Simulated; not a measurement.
**The 1T-ZrSeTe monolayer between two gates**

How does the 1T-ZrSeTe monolayer take up charge from its gate?

Method: plane-wave DFT, PBE-D3(BJ), built-in PAW.

**1. The structure**

The cell holds 3 atoms: 1 Te, 1 Zr and 1 Se. Its edges and angles: a = 3.885 Å, b = 3.885 Å, c = 38.222 Å, α = 90.0°, β = 90.0°, γ = 120.0°. Vacuum lies along c.

**2. Relaxing the slab**

The starting cell is a guess, so the in-plane lattice and the atoms are relaxed first, with the slab cut off from its images along the normal.

Contents of input.yaml:

```yaml
crystal:
  lattice:
    - [3.885, 0.0, 0.0]
    - [-1.9425, 3.3645086937, 0.0]
    - [0.0, 0.0, 38.2219849649]
  atoms:
    - { symbol: Te, position: [0.6666666667, 0.3333333333, 0.4526190886] }
    - { symbol: Zr, position: [0.0, 0.0, 0.5037510983] }
    - { symbol: Se, position: [0.3333333333, 0.6666666667, 0.5473809114] }
  periodic: [true, true, false]
kpoints:
  mp_grid: { grid: [12, 12, 1] }
hamiltonian:
  xc: pbe
  dispersion: d3bj
scf:
  occupations: { method: fermi_dirac, width: 0.05 }
  convergence: { dr2_threshold: 1.0e-09 }
relax:
  f_tol: 0.004
  max_steps: 90
  cell: {}
output:
  write_potential: true
  write_density: true
  volumetric_format: npy
```

Run with:

```sh
$ dft run input.yaml --threads 4 --pin off --max-ram 6144MiB --backend cpu --events-out ev --progress --plain --runs-dir out
```

Numbers of over 12 decimals in the logs are rounded to 6 here.

The program printed:

```text
Warning: relax.cell: scf.convergence.dr2_threshold = 1e-9 eV is looser than the 1.61674103505e-10 eV advised for a relaxation that steers and ends on the stress (1e-10 eV for each atom of the cell: 3, times the square of relax.cell.stress_2d_tol = 0.05 N/m over 13.6 Å (the atoms' height at the walk's start and 5 Å past either face), 3.671e-2 GPa, over a crystal's default 0.05). What an SCF threshold leaves in a stress goes as its square root, and in the free energy as the threshold itself, and one threshold admits the most on a small cell: [figures from the program's tests cut] Set scf.convergence.dr2_threshold to 1.61674103505e-10 eV or tighter. [rest of the remark cut]
Engine: dft, x86_64-unknown-linux-gnu
Pseudopotentials: kind: paw
Pseudopotential: Te, paw, valence charge 16, recommended cutoff 420 eV (normal), Te.paw
Pseudopotential: Zr, paw, valence charge 12, recommended cutoff 420 eV (normal), Zr.paw
Pseudopotential: Se, paw, valence charge 16, recommended cutoff 420 eV (normal), Se.paw
Functional definition: PBE
  parameter kappa = 0.804
  parameter beta = 0.066725
  exchange = pbe_x(kappa = kappa, mu = beta*pi^2/3)
  correlation = pbe_c(beta = beta)
Crystal: 3 atoms, lattice volume = 499.604 Å³
Basis set: ecut = 420 eV, 9895 PW (Γ), exchange–correlation on 54×54×512 points (8 copies of the dense FFT grid, shifted against one another)
Bands: 27, of which v1, the nominal top of the filled ones, is band 22 counted from 1 (21 counted from 0)
Symmetry: 6 space group operations
Space group: P3m1 (ITA 156), of the structure as read, at distance tolerance 7.9e-5 Å
k-points: 19 of 144 (time reversal used)
Non-local potential: Te, projectors of the file, l = 0: 2, l = 1: 2, l = 2: 2, l = 3: 2
Non-local potential: Zr, projectors of the file, l = 0: 3, l = 1: 2, l = 2: 2, l = 3: 2
Non-local potential: Se, projectors of the file, l = 0: 2, l = 1: 2, l = 2: 3, l = 3: 1
PAW form: soft (Blöchl's): semilocal exchange-correlation on the pseudo side does not see the compensation charge
PAW one-centre angular grid: Te, 590 points (default); XC on 64 Gauss nodes
PAW one-centre angular grid: Zr, 590 points (default); XC on 64 Gauss nodes
PAW one-centre angular grid: Se, 590 points (default); XC on 64 Gauss nodes
Initial density: superposition of atomic densities (neutral atoms: chi_scale 0, normalization atom), corrected by the library's trained network
Initial wavefunctions: pseudopotential atomic-orbital guess
Functional: x = pbe(κ = 0.804, μ = 0.219515), c = pbe(β = 0.066725)
SCF iter   1: F=—  HF=-16636.952592 eV  |F-HF|=—  |Δ(HF+E_count)|=         —  Δρ=1.24e-3  dr2=1.06e-1  ethr=1.77e-3  ⟨swp⟩=12.7  Hψ=3346  notcnv=0
preconditioner: auto → LDOS  [metal: Δε(μ)=0.034 eV  Ē_g=6.932 eV  σ=0.050 eV  W_gap=0.17  n_scr=22 (ndim 8)  ℏωp=6.6 eV  f_vac=0.801  D(μ)=1.07/eV (n_scr^D=6)  β→1.0]
SCF iter   2: F=—  HF=-16636.957802 eV  |F-HF|=—  |Δ(HF+E_count)|=   5.21e-3  Δρ=1.46e-3  dr2=1.34e-1  ethr=2.40e-4  ⟨swp⟩=4.3  Hψ=1147  notcnv=0  defer=1
SCF iter   3: F=—  HF=-16636.944474 eV  |F-HF|=—  |Δ(HF+E_count)|=   1.33e-2  Δρ=4.30e-4  dr2=6.30e-3  ethr=2.40e-4  ⟨swp⟩=2.7  Hψ=697  notcnv=0  defer=1
SCF iter   4: F=—  HF=-16636.944373 eV  |F-HF|=—  |Δ(HF+E_count)|=   1.01e-4  Δρ=1.63e-4  dr2=2.44e-4  ethr=1.43e-5  ⟨swp⟩=3.3  Hψ=904  notcnv=0  defer=1
SCF iter   5: F=—  HF=-16636.944334 eV  |F-HF|=—  |Δ(HF+E_count)|=   3.87e-5  Δρ=3.27e-5  dr2=5.64e-6  ethr=5.54e-7  ⟨swp⟩=3.0  Hψ=947  notcnv=0  defer=1
SCF iter   6: F=—  HF=-16636.944337 eV  |F-HF|=—  |Δ(HF+E_count)|=   2.68e-6  Δρ=1.22e-5  dr2=1.38e-6  ethr=1.28e-8  ⟨swp⟩=3.6  Hψ=1104  notcnv=0  defer=1
SCF iter   7: F=—  HF=-16636.944417 eV  |F-HF|=—  |Δ(HF+E_count)|=   8.02e-5  Δρ=3.54e-6  dr2=6.78e-8  ethr=3.13e-9  ⟨swp⟩=3.2  Hψ=1111  notcnv=0  defer=1
SCF iter   8: F=—  HF=-16636.944417 eV  |F-HF|=—  |Δ(HF+E_count)|=   2.05e-7  Δρ=1.10e-6  dr2=1.21e-8  ethr=1.54e-10  ⟨swp⟩=3.2  Hψ=1053  notcnv=0  defer=1
SCF iter   9: F=-16636.944417 eV  HF=-16636.944417 eV  |F-HF|=5.67e-9  |Δ(HF+E_count)|=   9.06e-9  Δρ=2.79e-7  dr2=5.87e-10  ethr=2.27e-12  ⟨swp⟩=9.5  Hψ=3882  notcnv=0
SCF 1 converged in 9 iterations: F = -16636.944417 eV  dr2 = 5.87e-10
  greatest PAW one-centre occupation: 1.000 electrons in one spin orbital (limit 2), on the Se atom at site 2 (counted from 0), in its partial waves of l = 2
relax step   1: F+E_penalty+E_count = -16636.94441691 eV  Δ(F+E_penalty+E_count) = +0.000e0 eV  max|allowed force component| = 1.422e0 eV/Å  Δτ_max = 0.0000 Å  P = -3.261 N/m  Ω = 499.604 Å³  fix = [c, alpha, beta]  reactions: c -0.000 N/m  (9 SCF iters, accepted)
Crystal: 3 atoms, lattice volume = 494.321 Å³
Basis set: ecut = 420 eV, 9715 PW (Γ), exchange–correlation on 54×54×512 points (8 copies of the dense FFT grid, shifted against one another)
Initial density: handed on by an earlier stage of this run
Initial wavefunctions: those handed on with the density
iter 1 solved again at ethr=6.92e-4 eV; its pass at ethr=3.10e-3 eV (dr2=3.04e-1 eV) is discarded
SCF iter   1: F=—  HF=-16637.153686 eV  |F-HF|=—  |Δ(HF+E_count)|=         —  Δρ=4.01e-3  dr2=3.05e-1  ethr=6.92e-4  ⟨swp⟩=1.6  Hψ=3559  notcnv=0
preconditioner: auto → LDOS  [insulator: Δε(μ)=0.227 eV  Ē_g=7.287 eV  σ=0.050 eV  W_gap=0.70  n_scr=22 (ndim 8)  ℏωp=6.7 eV  f_vac=0.809  D(μ)=0.53/eV (n_scr^D=4)  ε∞_Penn≈1.8  β→1.0]
SCF iter   2: F=—  HF=-16637.203810 eV  |F-HF|=—  |Δ(HF+E_count)|=   5.01e-2  Δρ=4.98e-3  dr2=6.05e-1  ethr=6.92e-4  ⟨swp⟩=4.6  Hψ=1045  notcnv=0
SCF iter   3: F=—  HF=-16637.110828 eV  |F-HF|=—  |Δ(HF+E_count)|=   9.30e-2  Δρ=1.23e-3  dr2=3.70e-2  ethr=6.92e-4  ⟨swp⟩=3.7  Hψ=911  notcnv=0  defer=1
SCF iter   4: F=—  HF=-16637.104423 eV  |F-HF|=—  |Δ(HF+E_count)|=   6.40e-3  Δρ=3.98e-4  dr2=1.33e-3  ethr=8.41e-5  ⟨swp⟩=2.9  Hψ=892  notcnv=0  defer=1
SCF iter   5: F=—  HF=-16637.104652 eV  |F-HF|=—  |Δ(HF+E_count)|=   2.29e-4  Δρ=8.89e-5  dr2=4.11e-5  ethr=3.03e-6  ⟨swp⟩=3.3  Hψ=1036  notcnv=0  defer=1
SCF iter   6: F=—  HF=-16637.104627 eV  |F-HF|=—  |Δ(HF+E_count)|=   2.54e-5  Δρ=3.43e-5  dr2=7.46e-6  ethr=9.35e-8  ⟨swp⟩=3.1  Hψ=1085  notcnv=0  defer=1
SCF iter   7: F=—  HF=-16637.104631 eV  |F-HF|=—  |Δ(HF+E_count)|=   4.30e-6  Δρ=1.50e-5  dr2=2.79e-6  ethr=1.70e-8  ⟨swp⟩=3.1  Hψ=1116  notcnv=0  defer=1
SCF iter   8: F=—  HF=-16637.104711 eV  |F-HF|=—  |Δ(HF+E_count)|=   7.93e-5  Δρ=5.21e-6  dr2=2.73e-7  ethr=6.35e-9  ⟨swp⟩=3.3  Hψ=935  notcnv=0  defer=1
SCF iter   9: F=—  HF=-16637.104711 eV  |F-HF|=—  |Δ(HF+E_count)|=   1.64e-7  Δρ=1.35e-6  dr2=1.34e-8  ethr=6.20e-10  ⟨swp⟩=3.0  Hψ=947  notcnv=0  defer=1
[...]
Basis set: ecut = 420 eV, 9691 PW (Γ), exchange–correlation on 54×54×512 points (8 copies of the dense FFT grid, shifted against one another)
iter 1 solved again at ethr=3.35e-5 eV; its pass at ethr=3.10e-3 eV (dr2=1.48e-2 eV) is discarded
SCF iter   1: F=—  HF=-16637.119786 eV  |F-HF|=—  |Δ(HF+E_count)|=         —  Δρ=8.65e-4  dr2=1.41e-2  ethr=3.35e-5  ⟨swp⟩=2.0  Hψ=3019  notcnv=0
preconditioner: auto → LDOS  [insulator: Δε(μ)=0.188 eV  Ē_g=7.385 eV  σ=0.050 eV  W_gap=0.63  n_scr=22 (ndim 8)  ℏωp=6.7 eV  f_vac=0.807  D(μ)=0.55/eV (n_scr^D=4)  ε∞_Penn≈1.8  β→1.0]
SCF iter   2: F=—  HF=-16637.121075 eV  |F-HF|=—  |Δ(HF+E_count)|=   1.29e-3  Δρ=8.04e-4  dr2=2.69e-2  ethr=3.20e-5  ⟨swp⟩=3.1  Hψ=919  notcnv=0
SCF iter   3: F=—  HF=-16637.117994 eV  |F-HF|=—  |Δ(HF+E_count)|=   3.08e-3  Δρ=1.44e-4  dr2=3.05e-4  ethr=3.20e-5  ⟨swp⟩=2.7  Hψ=771  notcnv=0
SCF iter   4: F=—  HF=-16637.117999 eV  |F-HF|=—  |Δ(HF+E_count)|=   4.36e-6  Δρ=1.10e-4  dr2=4.33e-4  ethr=6.93e-7  ⟨swp⟩=3.6  Hψ=966  notcnv=0
SCF iter   5: F=—  HF=-16637.117964 eV  |F-HF|=—  |Δ(HF+E_count)|=   3.44e-5  Δρ=2.28e-5  dr2=8.38e-6  ethr=6.93e-7  ⟨swp⟩=2.8  Hψ=684  notcnv=0
SCF iter   6: F=—  HF=-16637.117957 eV  |F-HF|=—  |Δ(HF+E_count)|=   7.03e-6  Δρ=6.43e-6  dr2=1.38e-7  ethr=1.90e-8  ⟨swp⟩=3.6  Hψ=1038  notcnv=0
SCF iter   7: F=—  HF=-16637.118036 eV  |F-HF|=—  |Δ(HF+E_count)|=   7.87e-5  Δρ=1.98e-6  dr2=3.99e-8  ethr=3.13e-10  ⟨swp⟩=3.6  Hψ=1152  notcnv=0
SCF iter   8: F=—  HF=-16637.118036 eV  |F-HF|=—  |Δ(HF+E_count)|=   6.10e-8  Δρ=5.94e-7  dr2=3.28e-9  ethr=9.08e-11  ⟨swp⟩=2.9  Hψ=970  notcnv=0
SCF iter   9: F=-16637.118036 eV  HF=-16637.118036 eV  |F-HF|=2.00e-9  |Δ(HF+E_count)|=   1.10e-8  Δρ=1.84e-7  dr2=1.05e-10  ethr=2.27e-12  ⟨swp⟩=11.8  Hψ=3616  notcnv=0
SCF 3 converged in 9 iterations: F = -16637.118036 eV  dr2 = 1.05e-10
relax step   3: F+E_penalty+E_count = -16637.11803588 eV  Δ(F+E_penalty+E_count) = -1.333e-2 eV  max|allowed force component| = 3.286e-1 eV/Å  Δτ_max = 0.0328 Å  P = +0.033 N/m  Ω = 493.161 Å³  energy of the carried Pulay correction = +1.227e-4 eV  fix = [c, alpha, beta]  reactions: c +0.000 N/m  (9 SCF iters, accepted)
[...]
relax step   4: F+E_penalty+E_count = -16637.12746430 eV  Δ(F+E_penalty+E_count) = -9.428e-3 eV  max|allowed force component| = 2.011e-2 eV/Å  Δτ_max = 0.0403 Å  P = -0.247 N/m  Ω = 488.382 Å³  energy of the carried Pulay correction = +2.148e-4 eV  fix = [c, alpha, beta]  reactions: c -0.000 N/m  (8 SCF iters, accepted)
[...]
relax step   5: F+E_penalty+E_count = -16637.12803789 eV  Δ(F+E_penalty+E_count) = -5.736e-4 eV  max|allowed force component| = 8.509e-3 eV/Å  Δτ_max = 0.0033 Å  P = -0.097 N/m  Ω = 486.176 Å³  energy of the carried Pulay correction = +2.576e-4 eV  fix = [c, alpha, beta]  reactions: c -0.000 N/m  (7 SCF iters, accepted)
[...]
relax step   6: F+E_penalty+E_count = -16637.12816446 eV  Δ(F+E_penalty+E_count) = -1.266e-4 eV  max|allowed force component| = 4.220e-4 eV/Å  Δτ_max = 0.0022 Å  P = -0.001 N/m  Ω = 484.748 Å³  energy of the carried Pulay correction = +2.854e-4 eV  fix = [c, alpha, beta]  reactions: c -0.000 N/m  (6 SCF iters, accepted)
Initial wavefunctions: pseudopotential atomic-orbital guess (no wavefunctions were taken with the density)
iter 1 solved again at ethr=6.06e-7 eV; its pass at ethr=3.10e-3 eV (dr2=2.67e-4 eV) is discarded
SCF iter   1: F=—  HF=-16637.127768 eV  |F-HF|=—  |Δ(HF+E_count)|=         —  Δρ=1.15e-5  dr2=8.64e-8  ethr=6.06e-7  ⟨swp⟩=6.4  Hψ=5302  notcnv=0
eigensolver tolerance schedule: the retry pair's looser diagonalisation over-reported the residual by 3087.38 of it (diagonalisation noise at 1.52 of the residual, at the tolerance the schedule requests for it); recorded, not acted on — ethr = c·dr2/N_el stays at c = 1.0e-1
preconditioner: auto → LDOS  [metal: Δε(μ)=0.042 eV  Ē_g=7.363 eV  σ=0.050 eV  W_gap=0.21  n_scr=22 (ndim 8)  ℏωp=6.7 eV  f_vac=0.805  D(μ)=1.03/eV (n_scr^D=6)  β→1.0]
SCF iter   2: F=—  HF=-16637.127859 eV  |F-HF|=—  |Δ(HF+E_count)|=   9.14e-5  Δρ=2.70e-6  dr2=3.24e-8  ethr=1.96e-10  ⟨swp⟩=4.5  Hψ=1496  notcnv=0
SCF iter   3: F=—  HF=-16637.127859 eV  |F-HF|=—  |Δ(HF+E_count)|=   2.89e-8  Δρ=9.21e-7  dr2=9.10e-9  ethr=7.37e-11  ⟨swp⟩=2.9  Hψ=1006  notcnv=0
SCF iter   4: F=-16637.127859 eV  HF=-16637.127859 eV  |F-HF|=1.43e-9  |Δ(HF+E_count)|=  8.15e-10  Δρ=2.06e-7  dr2=4.64e-10  ethr=2.27e-12  ⟨swp⟩=15.2  Hψ=4700  notcnv=0
SCF 7 converged in 4 iterations: F = -16637.127859 eV  dr2 = 4.64e-10
relax step   7: F+E_penalty+E_count = -16637.12785887 eV  Δ(F+E_penalty+E_count) = +3.056e-4 eV  max|allowed force component| = 5.317e-4 eV/Å  Δτ_max = 0.0000 Å  P = -0.000 N/m  Ω = 484.748 Å³  fix = [c, alpha, beta]  reactions: c -0.000 N/m  stress off target by 1.10e-4 N/m on what of the cell is left free  SCF on the basis re-selected at this cell (its energy is not comparable with the rows above)  (4 SCF iters)
basis re-selected at this cell: Δ(F+E_penalty+E_count) = +3.056e-4 eV, ΔP = +0.001 N/m vs the last step (what re-selecting the basis moved, of the pressure what is left beyond the Pulay correction that the steps carried, after the strain that the cell walked since its last selection, with what the two solves' SCF thresholds leave and, on support functions, any second-order correction that the steps lacked; it is no m [...]
SCF converged after 4 iterations
Free energy (F): -16637.127859 eV
Harris-Foulkes:  -16637.127859 eV  (|F-HF|=1.43e-9)
Internal energy: -16637.120223 eV  (E = F + TS)
E sigma→0 (E₀):  -16637.124041 eV
Entropy (-TS):   -0.007635 eV (-2.545 meV/atom)
Fermi energy:    -4.895752 eV
--- Per-component energies (eV) ---
  E_band       = -1396.925816
  E_kinetic    = 632.010158
  E_local      = -111925.185785  (includes V_loc(G=0)·N_el)
  E_nonlocal   = -827.329276
  E_hartree    = 55679.096429
  E_xc         = -390.798830
  E_vxc        = -393.990207  (∫ρ·V_xc dr)
  E_paw        = -9527.165124  (= ΣΔE_a)
  E_vpaw       = -240.620043  (= ΣTr[D̂ρ^β])
  E_aug_tail   = -0.000742  (compensation charges beyond the density's cutoff)
  E_ewald      = 49723.153864
  E_disp       = -0.900918  (pairwise vdW)
  E_smearing   = -0.007635  (= −TS)
  E_closure    = 0.000000  (closes the sum)
  Σ components = -16637.127859   (vs F -16637.127859, Δ=0.00e0)
--- Forces (eV/Å), atoms counted from 1 ---
  atom   1  Te    -0.00000000     0.00000000    -0.00053131
  atom   2  Zr    -0.00000000    -0.00000000     0.00021880
  atom   3  Se     0.00000000    -0.00000000     0.00031371
  max |Σ_I F_I| component: 1.20e-6 eV/Å
--- 2D stress c σ (N/m, compression-positive) ---
       -0.000110       0.000000       0.000000
        0.000000      -0.000110      -0.000000
        0.000000      -0.000000      -0.000000
  P = ½ c Tr σ = -0.0001 N/m
--- Band table (eV; the first three rows and the last of 19) ---
  k-point 0: bands = [... 18 lower, -7.5846, -6.5934, -4.5375, -4.5375, -4.1572, -4.1572, -3.7700, -1.0426, ... 1 higher]
  k-point 1: bands = [... 18 lower, -7.5632, -6.4003, -5.2862, -4.9302, -4.0691, -3.7530, -3.5151, -1.3794, ... 1 higher]
  k-point 2: bands = [... 18 lower, -7.5200, -6.5194, -6.0574, -5.3674, -4.2316, -3.3009, -3.2225, -1.8094, ... 1 higher]
  k-point 18: bands = [... 18 lower, -8.5076, -7.4496, -7.3981, -7.1195, -3.3188, -3.1222, -3.0326, -1.3423, ... 1 higher]
  the weakly bound empty levels are not read free of the cell's end (no_gap_told)
--- Relaxed structure (6 steps of the walk, 6 accepted, 1 SCFs on fresh bases) ---
  F+E_penalty+E_count = -16637.12785887 eV   max|allowed force component| = 5.317e-4 eV/Å   (the final SCF, on the basis selected at the relaxed cell)
  cell:  # Å, volume = 484.7484 Å³
    - [3.826804, -4.307349828856483e-18, 0]
    - [-1.913402, 3.314110, 0]
    - [0, 0, 38.2219849649]
  atoms:
    - { symbol: Te, position: [0.666667, 0.333333, 0.454920] }
    - { symbol: Zr, position: [7.213146974585996e-19, 0, 0.504742] }
    - { symbol: Se, position: [0.333333, 0.666667, 0.544090] }
```

Elapsed: 32 s, on 4 threads of Intel Xeon Platinum 8488C (Sapphire Rapids), shared host; peak memory 0.95 GiB.

Step by step:

```tsv
step	energy less that of the first step (eV)	largest force component (eV/Å)	volume (Å³)
1	0.0000	1.4215	499.60
2	-0.1603	0.5351	494.32
3	-0.1736	0.3286	493.16
4	-0.1830	0.0201	488.38
5	-0.1836	0.0085	486.18
6	-0.1837	0.0004	484.75
7*	-0.1834	0.0005	484.75
```

Relaxation steps marked * repeat the geometry before them on a plane-wave basis chosen anew for their cell, so energy and pressure can jump there.

The run keeps the 6 symmetry operations that it works with, so distortions that break them were not tested.

```tsv
cell as run	before	after	change
a (Å)	3.885	3.827	-1.5 %
b (Å)	3.885	3.827	-1.5 %
```

The atoms that moved most (Å, along periodic axes as changes of fractional coordinates times the final cell, across vacuum about the mean position):

```tsv
atom	dx	dy	dz	length
Se3	0.000	0.000	-0.126	0.126
Te1	0.000	0.000	0.088	0.088
Zr2	0.000	0.000	0.038	0.038
```

The relaxed structure:

```cif
data_structure
_symmetry_space_group_name_H-M 'P 1'
_symmetry_Int_Tables_number 1
_cell_length_a 3.8268
_cell_length_b 3.8268
_cell_length_c 38.2220
_cell_angle_alpha 90.000
_cell_angle_beta 90.000
_cell_angle_gamma 120.000
_cell_volume 484.75
loop_
_atom_site_label
_atom_site_type_symbol
_atom_site_fract_x
_atom_site_fract_y
_atom_site_fract_z
_atom_site_occupancy
Te1 Te 0.66667 0.33333 0.45492 1
Zr2 Zr 0.00000 0.00000 0.50474 1
Se3 Se 0.33333 0.66667 0.54409 1
```

This step gave:

```
energy at zero smearing : -16637.1240 eV
```

The lattice constant a goes from 3.885 to 3.827 Å.

[end of part 1 of 3]

[Logs are printed without paths, hosts, clocks, repeated set-up lines and the standing remarks that a program may print on its own settings, such as how far it seeks lower states.]

[Hosts, paths, dates, database ids (printed as entryN), source tags and the programs' standing remarks are cut or masked in the printed files.]

[Maps of the electrostatic potential energy from the program leave out the sawtooth potential of an applied field or a dipole correction, so their vacuum need not be flat; planar profiles and work functions include it.]
